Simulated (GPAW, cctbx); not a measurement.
# Reading charge transfer from structure factors

Rb2Pt, P4/mmm (no. 123), a = 5.4985 Å, b = 5.4985 Å, c = 4.2401 Å, α = 90.00°, β = 90.00°, γ = 90.00°.

| atom | mult. | x | y | z |
| --- | --- | --- | --- | --- |
| Pt1 | 1 | 0 | 0 | 0 |
| Rb1 | 2 | 1/2 | 0 | 1/2 |

The cell comes from substitution in a known structure type and wasn't matched to any measured phase.

Absolute values of the static structure factors of the conventional cell from DFT (PBE, GPAW) against free spherical atoms, in electrons:

```
hkl  d (Å)  free atoms  crystal
100  5.498       74.67    75.26
001  4.240        6.48     6.80
110  3.888        6.63     6.75
101  3.358       70.37    70.41
111  2.866      129.41   129.40
200  2.749      128.13   128.04
210  2.459       65.97    65.86
201  2.307        7.67     7.52
211  2.127       63.44    63.29
002  2.120      118.91   118.77
```

**Question.** Which way does charge move, and which reflections show it best?

Project each element's phase sum on the total phase. At low angle |F| should rise if density moves to atoms that scatter in phase and fall if it moves to atoms that scatter against it.

| hkl | Pt in phase | Rb in phase | change (e) | (%) |
| --- | --- | --- | --- | --- |
| 100 | +1.0 | 0.0 | +0.59 | +0.8 |
| 001 | +1.0 | -2.0 | +0.32 | +4.9 |
| 110 | +1.0 | -2.0 | +0.12 | +1.8 |
| 101 | +1.0 | 0.0 | +0.04 | +0.1 |
| 111 | +1.0 | +2.0 | -0.01 | 0.0 |
| 200 | +1.0 | +2.0 | -0.09 | -0.1 |
| 210 | +1.0 | 0.0 | -0.12 | -0.2 |
| 201 | +1.0 | -2.0 | -0.16 | -2.1 |

Low-angle reflections that set elements apart and change by more than 0.05 e: 100, 001, 110, 210 and 201. The real-space density gives Voronoi charges Pt -0.57, Rb +0.29 e. The signs that these charges predict hold for 100, 001 and 110 and fail for 210 and 201, so the simple rule can't give the direction here. The reflections see the density near the nuclei and the atoms' change of size and shape; Voronoi cells count what crosses the midplanes.

Measured cost of the runs behind these results (Rb2Pt), on shared hosts:

| program | run | level | atoms | k-mesh | cutoff | hardware | wall time |
| --- | --- | --- | --- | --- | --- | --- | --- |
| GPAW | relaxation | PBE | 3 | 5×3×3 | 570 eV | 4 MPI ranks of Arm Neoverse N1 | 74 s |
| GPAW | SCF and density | PBE | 3 | 6×4×4 | 450 eV | 4 MPI ranks of Arm Neoverse N1 | 19 s |
| cctbx | structure factors | – | – | – | – | 1 thread of Arm Neoverse N1 | 0.45 s |

Each time is that of one step. Some steps read the files of earlier runs, which need not all be listed here.

[Outputs are excerpts: Python notices, other lines and further rows are left out; steps that failed or that the build refused (PBEsol, TPSS) are not shown.]

[Logs are printed without paths, hosts, clocks, repeated set-up lines and the standing remarks that a program may print on its own settings, such as how far it seeks lower states.]
